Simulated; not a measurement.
# Structural relaxation of random alloy of the zinc-blende GaAs-AlAs line, x = 0.875 (64 atoms), part 2 of 3

Aim: bring random alloy of the zinc-blende GaAs-AlAs line, x = 0.875 (64 atoms) to a nearby minimum of the energy and see what moves.

Kohn-Sham DFT, PBE, PAW (set soft_2), plane waves.

The cell: 28 Al, 32 As and 4 Ga. The host structure and its lattice constant were typed by rule, without a check against the phase diagram. Only the Γ point is sampled in the main run, in a cell whose shortest periodic width is 11 Å.

So far. Step 3 (Cell and atoms relaxed): The relaxation changed the energy by -5.01 meV/atom, and atoms moved by 0.031 Å r.m.s., 0.06 Å at most.

## (5) Single point at the relaxed geometry

One more single point at the end of the walk gives the fuller output and checks the residual forces.

input.yaml

```yaml
crystal:
  lattice:
    - [11.47365, -0.00031, 0.00052]
    - [-0.00031, 11.47232, -0.00033]
    - [0.00052, -0.00033, 11.47301]
  atoms:
    - { symbol: Al, position: [0.9999, 5.0e-05, 0.99995] }
    - { symbol: As, position: [0.12516, 0.12531, 0.12426] }
    - { symbol: Ga, position: [0.00014, 0.25034, 0.25013] }
    - { symbol: As, position: [0.1256, 0.37573, 0.37546] }
    [... 54 atom lines left out ...]
    - { symbol: Al, position: [0.50013, 0.75003, 0.75006] }
    - { symbol: As, position: [0.62564, 0.87462, 0.87462] }
    - { symbol: Al, position: [0.75021, 0.50028, 0.75008] }
    - { symbol: As, position: [0.87515, 0.62527, 0.875] }
    - { symbol: Al, position: [0.7502, 0.75005, 0.50025] }
    - { symbol: As, position: [0.87505, 0.87507, 0.62511] }
kpoints:
  mp_grid: { grid: [1, 1, 1] }
hamiltonian:
  xc: pbe
scf:
  occupations: { method: fermi_dirac, width: 0.025 }
output:
  forces: true
  stress: true
  populations: true
  dos:
    method: { smearing: { sigma: 0.08 } }
    de: 0.05
    projected: { site_lists: { Al: [Al], As: [As], Ga: [Ga] } }
  eigenvalues: true
  write_density: true
  write_potential: true
  volumetric_format: npy
```

The run is started by

```console
$ dft run input.yaml --threads 4 --pin off --max-ram 8192MiB --backend cpu --events-out ev --progress --plain --runs-dir out
```

Numbers of over 12 decimals in the logs are rounded to 6 here.

Output:

```text
[...]
Crystal: 64 atoms, lattice volume = 1510.185 Å³
Basis set: ecut = 420 eV, 29423 PW (Γ), exchange–correlation on 160×160×160 points (8 copies of the dense FFT grid, shifted against one another)
Bands: 372, of which v1, the nominal top of the filled ones, is band 308 counted from 1 (307 counted from 0)
Symmetry: 1 space group operations
[...]
k-points: 1
[...]
SCF iter   1: F=—  HF=-185604.428040 eV  |F-HF|=—  |Δ(HF+E_count)|=         —  Δρ=7.99e-4  dr2=7.23e-3  ethr=1.77e-3  ⟨swp⟩=6.0  Hψ=1408  notcnv=0  defer=10
[...]
SCF iter   7: F=-185604.422926 eV  HF=-185604.422926 eV  |F-HF|=6.21e-8  |Δ(HF+E_count)|=   1.46e-6  Δρ=1.71e-6  dr2=9.32e-8  ethr=1.62e-11  ⟨swp⟩=13.0  Hψ=2475  notcnv=0
SCF 1 converged in 7 iterations: F = -185604.422926 eV  dr2 = 9.32e-8
[...]
SCF converged after 7 iterations
Free energy (F): -185604.422926 eV
[...]
Internal energy: -185604.422926 eV  (E = F + TS)
E sigma→0 (E₀):  -185604.422926 eV
Fermi energy:    6.924646 eV
[...]
--- Forces (eV/Å), atoms counted from 1 ---
  atom   1  Al    -0.00159702    -0.00240122    -0.00109396
  atom   2  As    -0.00164658    -0.00051714     0.00140794
  atom   3  Ga     0.00158971    -0.00096809    -0.00112039
  atom   4  As    -0.00048878     0.00039327     0.00073101
  atom   5  Ga     0.00198266     0.00561720     0.00010255
  atom   6  As    -0.00178208     0.00140955     0.00217246
  atom   7  Al     0.00496138    -0.00004873     0.00151860
  atom   8  As     0.00011519    -0.00047585     0.00044766
  atom   9  Al     0.00135827     0.00185899    -0.00294690
  atom  10  As     0.00241968    -0.00126040    -0.00010728
  atom  11  Al     0.00105670     0.00150291    -0.00279543
  atom  12  As    -0.00267627     0.00062173     0.00009107
  atom  13  Al     0.00272121     0.00120126    -0.00239882
  atom  14  As    -0.00163482    -0.00193408    -0.00249574
[...]
atom  63  Al    -0.00166029     0.00147355    -0.00114610
  atom  64  As     0.00101625     0.00061399     0.00036313
  max |Σ_I F_I| component: 2.72e-6 eV/Å
--- Stress (GPa, compression-positive) ---
       -0.017136       0.003541      -0.005275
        0.003541      -0.015855       0.004112
       -0.005275       0.004112      -0.015687
  P = ⅓ Tr σ = -0.0162 GPa (-0.162 kbar)
--- Band table (eV) ---
[...]
--- Löwdin populations: 64 sites ---
  site symbol       q [e]
     0     Al      2.5884
     1     As     15.2002
     2     Ga     12.9056
[...]
63     As     15.3644
  spilling = 0.002561 (of n_electrons = 616.000000)
```

It took 18 s on 4 threads of Arm Neoverse V2, shared host; peak memory 1.8 GiB; 70 s of CPU time.

Numbers from this run:

| Item | Value |
| --- | --- |
| free energy | -185604.4229 eV |
| free energy per atom | -2900.0691 eV/atom |
| SCF cycles | 7 |
| pressure | -0.01623 GPa |
| r.m.s. force component | 0.00196 eV/Å |
| longest force | 0.00853 eV/Å |
| Fermi energy | 6.925 eV |
| gap (highest filled to lowest empty level) | 1.468 eV |
| spilling of the projection | 0.002561 |

Löwdin charges by element (they lack the spilled electrons, 0.025 e an atom on average):

```
element  coordination  atoms  mean charge (e)  spread   least    most
     Al           all     28            0.412  8.0e-4   0.411   0.414
     As           all     32           -0.323  0.0541  -0.364  -0.200
     Ga           all      4            0.094  9.0e-4  0.0924  0.0946
```

Charge against the make-up of the first shell:

```
Ga neighbours of As  atoms  mean charge (e)
                  0     19           -0.364
                  1     10           -0.282
                  2      3             -0.2
```

Density of states as counts of states in windows of 1 eV (from the Fermi level), total and the larger projections:

```
from (eV)  to (eV)  total  As p  Al p  Al s  As s  Ga d
      -18      -16    0.0   0.0   0.0   0.0   0.0   0.0
      -16      -15   39.6   0.1   0.0   0.0   0.2  39.3
      -15      -14    0.4   0.0   0.0   0.0   0.0   0.4
      -14      -13    0.0   0.0   0.0   0.0   0.0   0.0
      -13      -12    2.0   0.0   0.0   0.7   1.2   0.0
      -12      -11   43.8   1.0   8.1   4.9  27.7   0.1
      -11      -10   18.2   0.0   3.9   0.0  13.5   0.1
      -10       -7    0.0   0.0   0.0   0.0   0.0   0.0
       -7       -6   15.7   8.0   1.3   3.6   0.2   0.0
       -6       -5   34.3  17.8   2.3  11.2   1.9   0.0
       -5       -4    7.6   4.2   0.1   1.7   1.2   0.0
       -4       -3   52.9  31.9  14.7   2.6   0.9   0.0
       -3       -2   33.6  23.4   8.7   0.0   0.0   0.0
       -2       -1   41.9  31.9   8.2   0.0   0.0   0.0
       -1        0    6.0   5.3   0.4   0.0   0.0   0.0
        0        1   11.1   0.4   4.4   1.6   2.6   0.0
        1        2   22.9   3.3   7.4   6.4   2.0   0.0
        2        3   35.5   7.1  10.4   6.9   3.5   0.0
        3        4   34.3   7.2  17.8   0.2   0.1   0.0
```

The stored curve holds about 296 of the 616 electrons; the rest, give or take the few that broadening carries across the Fermi level, lie in deeper levels below its range.

The levels nearest the highest filled one (over half full), pooled over k-points and spins:

```
level less the highest filled one (eV)  occupation
                                -0.816           2
                                -0.809           2
                                -0.803           2
                               -0.0014           2
                               -8.0e-4           2
                                     0           2
                                  1.47           0
                                  1.48           0
                                  1.48           0
                                  1.49           0
                                  1.65           0
                                  1.77           0
```

Valence density in the ac plane at fractional y = 0.000, with atoms of Al and Ga within 0.2 Å of it. It is the smooth field of the valence electrons, not physical close to the nuclei.

Ten steps, logarithmic in the rise over the least value, from '_' (0 e/Å³) to '@' (32 e/Å³), each cell a mean:
```
__________________________..--##%%++::..________________________
__________________________....::::::..__________________________
________________________________________________________________
________________________________________________________________
________________________________________________________________
________________________________________________________________
________________________________________________________________
________________________________________________________________
________________________________________________________________
____________________________........____________________________
__________________________..::==++--..__________________________
__________________________..==%%@@**::..________________________
__________________________..--##%%++::..________________________
__________________________....::::....__________________________
________________________________________________________________
____________........____________________________________________
__________..::====--..__________________________________________
__________..==%%@@**::..________________________________________
__________..--##%%++::__________________________________________
__________....::::....__________________________________________
________________________________________________________________
____________________________........____________________________
__________________________..::==++--..__________________________
__________________________..==%%@@**::..________________________
```
Columns run along a (11.5 Å), rows up along c (11.5 Å). Atoms in or near the plane, at fractional coordinates: Al at (0.00, 0.00), Ga at (0.25, 0.25), Al at (0.00, 0.50), Al at (0.25, 0.75), Ga at (0.50, 0.00), Al at (0.75, 0.25), Ga at (0.50, 0.50), Al at (0.75, 0.75).

Electrostatic potential energy in the ac plane at fractional y = 0.000, with atoms of Al and Ga within 0.2 Å of it. With pseudopotentials it is smooth inside the atoms' cores, unlike the true potential.

Ten even steps from '0' (-15 eV) to '9' (10 eV), each cell a mean:
```
42379999999986100037999999998523
34689999999998532468999999998753
88899999999999888889999999999988
99999876678899999999987667889999
99998732225899999999873222589999
99998514632799999999851463279999
99998523423799999999862342379999
99999853346899999999985334689999
99999988888999999999998888899999
67889999999998866789999999999876
22589999999987300158999999998732
63279999999985000027999999998514
42379999999986100037999999998623
34689999999998532468999999998753
88899999999999888889999999999988
99999886678999999999987667889999
99999730015899999999873222589999
99998500002799999999851463279999
99998610003799999999862342379999
99999853247899999999985334689999
99999988888999999999998888899999
67889999999998866789999999999876
22589999999987300158999999998732
63279999999985000027999999998514
```
Columns run along a (11.5 Å; values clipped at the 3rd and 97th percentile), rows up along c (11.5 Å). Atoms in or near the plane, at fractional coordinates: Al at (0.00, 0.00), Ga at (0.25, 0.25), Al at (0.00, 0.50), Al at (0.25, 0.75), Ga at (0.50, 0.00), Al at (0.75, 0.25), Ga at (0.50, 0.50), Al at (0.75, 0.75).

Mean Löwdin charges: Al +0.41, As -0.32, Ga +0.09 e. Charges this small depend on the projection, at times even in sign. The charge on As changes by +0.082 e for each Ga neighbour that takes the place of another kind, on average.

A closer look about Ga41, one of the 4 Ga atoms: 8 atoms, nearest first, numbered in the order of the input, with positions taken from that point.

```
atom      x      y      z  distance (Å)  bonds  Löwdin charge (e)
Ga41   0.00   0.00   0.00          0.00      4               0.09
 As6  -1.44   1.44  -1.43          2.49      4              -0.20
As52   1.44  -1.44  -1.44          2.49      4              -0.28
As42   1.44   1.44   1.44          2.49      4              -0.28
As32  -1.44  -1.44   1.44          2.49      4              -0.28
Al45   2.87   0.00   2.87          4.05      4               0.41
Al59   0.00  -2.87   2.87          4.06      4               0.41
Al51   0.00  -2.87  -2.87          4.06      4               0.41
```

The column of bonds counts only the pairs As-Al within 2.88 Å, As-Ga within 2.88 Å; other neighbours, such as metal atoms beside each other in a compound, aren't counted, and periodic images can show an atom twice.

## (6) K-mesh 2×2×2

A denser mesh tests the sampling of the Brillouin zone.

Edit input.yaml of step 5 so:

```diff
@@ -8,3 +8,3 @@
 kpoints:
-  mp_grid: { grid: [1, 1, 1] }
+  mp_grid: { grid: [2, 2, 2] }
 hamiltonian:
@@ -22,4 +22 @@
   eigenvalues: true
-  write_density: true
-  write_potential: true
-  volumetric_format: npy
```

Output:

```text
[...]
Crystal: 64 atoms, lattice volume = 1510.185 Å³
Basis set: ecut = 420 eV, 29423 PW (Γ), exchange–correlation on 160×160×160 points (8 copies of the dense FFT grid, shifted against one another)
Bands: 372, of which v1, the nominal top of the filled ones, is band 308 counted from 1 (307 counted from 0)
Symmetry: 1 space group operations
[...]
k-points: 8
[...]
SCF iter   1: F=—  HF=-185608.561216 eV  |F-HF|=—  |Δ(HF+E_count)|=         —  Δρ=1.72e-3  dr2=8.77e-2  ethr=1.77e-3  ⟨swp⟩=6.0  Hψ=11087  notcnv=0  defer=39
[...]
SCF iter   7: F=—  HF=-185608.533319 eV  |F-HF|=—  |Δ(HF+E_count)|=   1.16e-6  Δρ=7.17e-6  dr2=5.90e-7  ethr=1.52e-9  ⟨swp⟩=2.0  Hψ=4971  notcnv=0  defer=333
SCF iter   8: F=-185608.533322 eV  HF=-185608.533322 eV  |F-HF|=1.51e-8  |Δ(HF+E_count)|=   2.13e-6  Δρ=1.04e-6  dr2=1.91e-8  ethr=1.62e-11  ⟨swp⟩=10.5  Hψ=12838  notcnv=0
SCF 1 converged in 8 iterations: F = -185608.533322 eV  dr2 = 1.91e-8
[...]
SCF converged after 8 iterations
Free energy (F): -185608.533322 eV
[...]
Internal energy: -185608.533322 eV  (E = F + TS)
E sigma→0 (E₀):  -185608.533322 eV
Fermi energy:    6.892586 eV
[...]
Σ components = -185608.533322   (vs F -185608.533322, Δ=0.00e0)
--- Forces (eV/Å), atoms counted from 1 ---
  atom   1  Al     0.00121670     0.00062385     0.00187235
  atom   2  As    -0.00564640    -0.00511344    -0.00383393
  atom   3  Ga     0.00395472    -0.00278140    -0.00154320
  atom   4  As    -0.00215255     0.00501100     0.00329009
[...]
atom  64  As     0.00453915     0.00415655     0.00182035
  max |Σ_I F_I| component: 4.37e-6 eV/Å
--- Stress (GPa, compression-positive) ---
       -0.210923       0.003143      -0.005105
        0.003143      -0.209156       0.004078
       -0.005105       0.004078      -0.209733
  P = ⅓ Tr σ = -0.2099 GPa (-2.099 kbar)
--- Band table (eV; the first three rows and the last of 8) ---
[...]
--- Löwdin populations: 64 sites ---
  site symbol       q [e]
     0     Al      2.6120
     1     As     15.1789
     2     Ga     12.9220
[...]
63     As     15.3410
  spilling = 0.002575 (of n_electrons = 616.000000)
```

Wall time 2.8 min (4 threads); peak memory 6.1 GiB; 11 min of CPU time.

The program notes that it cut back its work space to fit the memory limit.

Geometry and reference: those of the single point at the relaxed geometry.

Forces differ from those of the single point at the relaxed geometry by 2.4 meV/Å r.m.s.; the energy by -64 meV/atom, the pressure by -0.19 GPa and the gap by +0.013 eV. It took 2.8 min and 8 cycles; the reference's time can't be set against it, since the two runs asked for unlike analyses.

(Continued in part 3 of 3.)

[Logs are printed without paths, hosts, clocks, repeated set-up lines and the standing remarks that a program may print on its own settings, such as how far it seeks lower states.]

[Hosts, paths, dates, database ids (printed as entryN), source tags and the programs' standing remarks are cut or masked in the printed files.]
